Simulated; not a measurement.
# 1T-CoClI monolayer: dipole of the cell against applied field, fitted and tested on a withheld row

System: 1T-CoClI monolayer, 1 I, 1 Co and 1 Cl in the cell. Cell as run: a = 3.733, b = 3.733, c = 20.874 Å, angles 90.0, 90.0, 120.0°, 3 atoms. From the study “1T-CoClI monolayer in a perpendicular field”.

Method: plane-wave DFT, PBE-D3(BJ), built-in PAW; response to a field along the normal, atoms held. The program's warnings: dispersion switch in reach and xc potential rough in thin density. There is no gap over 0.03 eV, with or without the field. For an open d or f shell that can be the fault of a semilocal functional without a Hubbard term. Spin-orbit coupling is left out, which matters for the bands of elements this heavy.

The table, with one value held back:

| applied field (V/Å) | dipole of the cell (e·Å) |
| --- | --- |
| -0.25 | -0.1238 |
| -0.03 | -0.0542 |
| 0 | -0.0447 |
| 0.03 | -0.0352 |
| 0.15 | ? |
| 0.25 | 0.0346 |

**Question.** Choose a law, fit it, and give the withheld dipole of the cell (applied field = 0.15 V/Å).

**Law.** In a weak field the induced dipole is proportional to the field, so the points should lie on a straight line whose intercept is the permanent dipole. In symbols, p = c0 + c1 F, with dipole of the cell in e·Å.

**Fit.** Least squares on 5 rows: the means are 0 for F and -0.04466 for the value; the sums about the means are Sxx = 0.1268 and Sxy = 0.04017. So c1 = Sxy/Sxx = 0.316798 and c0 = -0.04466 − c1 × 0 = -0.04466.

| applied field (V/Å) | computed | fit | computed − fit |
| --- | --- | --- | --- |
| -0.25 | -0.1238 | -0.12386 | 0.00006 |
| -0.03 | -0.0542 | -0.05416 | -0.00004 |
| 0 | -0.0447 | -0.04466 | -0.00004 |
| 0.03 | -0.0352 | -0.03516 | -0.00004 |
| 0.25 | 0.0346 | 0.03454 | 0.00006 |

The slope, 0.317 e Å²/V, is the response of the cell; times 14.40 eV Å it is a polarisability volume α of 4.56 Å³. Over the cell's area of 12.07 Å², 4πα/A = 4.75 Å, which in a slab model is d (1 − 1/ε).

**Prediction.** At applied field = 0.15 V/Å the law predicts 0.00286 e·Å. The computed value is 0.0029 e·Å, within one unit of its last digit of the prediction. The row lies between fitted rows, so this is an interpolation. The miss is of the size of the rounding of the printed values.

Measured cost of this study's runs, whether or not they are used above (PBE-D3(BJ), spin-polarised, CoICl, 3 atoms, k-mesh 18×18×1, cutoff 420 eV), all on 4 threads of Intel Xeon Platinum 8488C (Sapphire Rapids), shared host:

| run | runs | wall time |
| --- | --- | --- |
| SCF, bands and DOS | 2 | 25 to 28 s each |
| SCF and bands | 4 | 20 to 21 s each |

[Hosts, paths, dates, database ids (printed as entryN), source tags and the programs' standing remarks are cut or masked in the printed files.]

[Maps of the electrostatic potential energy from the program leave out the sawtooth potential of an applied field or a dipole correction, so their vacuum need not be flat; planar profiles and work functions include it.]
